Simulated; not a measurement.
## Ba2C (hypothetical): pressure against volume, fitted and tested on a withheld row

System: Ba2C (hypothetical), 2 Ba and 1 C in the cell, space group Fm-3m. From the study “Ba2C (hypothetical, Fm-3m): phonons against volume”.

Method: DFT PBE, scalar-relativistic, plane waves, PAW. Settings shared by all rows: cutoff 420 eV, 10×10×10 k-mesh, Methfessel-Paxton occupations, smearing width 0.15 eV. Imaginary modes appear at V/V0 = 0.97, 0.985, 1, 1.015, 1.03 and 1.05, so too few stable volumes remain for a free-energy fit. The q-mesh is coarse, so only a few wavevectors were solved. In a metal soft modes also hang on the k-mesh and the smearing, which were not converged here.

Each row is one run; the cell is scaled evenly and the fractional positions agree within 0.0002.

Results; the value marked ? is withheld (times on 4 threads of Intel Xeon Platinum 8488C (Sapphire Rapids), shared host):

| volume (Å³/atom) | pressure (GPa) | time |
| --- | --- | --- |
| 28.148 | 1.088 | 1.1 s |
| 28.584 | 0.522 | 1.1 s |
| 29.454 | -0.484 | 1.2 s |
| 29.889 | ? | 1.1 s |
| 30.47 | -1.474 | 1.1 s |

Fit the rows given and predict the pressure at volume = 29.889 Å³/atom.

**Law.** The bulk modulus is B = −dP/d ln V, and it changes with volume, so the pressure is fitted as a parabola in u = ln(V/29.454). In symbols, P = c0 + c1 u + c2 u², with pressure in GPa.

**Fit.** Least squares on 4 rows gives c0 = -0.48453, c1 = -31.5216 and c2 = 69.2667.

| volume (Å³/atom) | u | computed | fit | computed − fit |
| --- | --- | --- | --- | --- |
| 28.148 | -0.045353 | 1.088 | 1.0876 | 0.0004 |
| 28.584 | -0.029983 | 0.522 | 0.5228 | -0.0008 |
| 29.454 | 0 | -0.484 | -0.4845 | 0.0005 |
| 30.47 | 0.033913 | -1.474 | -1.4739 | -0.0001 |

At V = 29.454, where u = 0, the slope gives B = −dP/d ln V = 31.5 GPa. The fit crosses zero pressure at u = -0.0149, V = 29.02 Å³/atom.

**Prediction.** At volume = 29.889 Å³/atom, u = 0.014661, so the law predicts -0.9318 GPa. The computed value is -0.930 GPa, 0.0018 above the prediction (0.2 % of it). The row lies between fitted rows, so this is an interpolation.

[Hosts, paths, dates, database ids (printed as entryN), source tags and the programs' standing remarks are cut or masked in the printed files.]

[A step with changed settings may run another functional than the one named; its input shows which.]
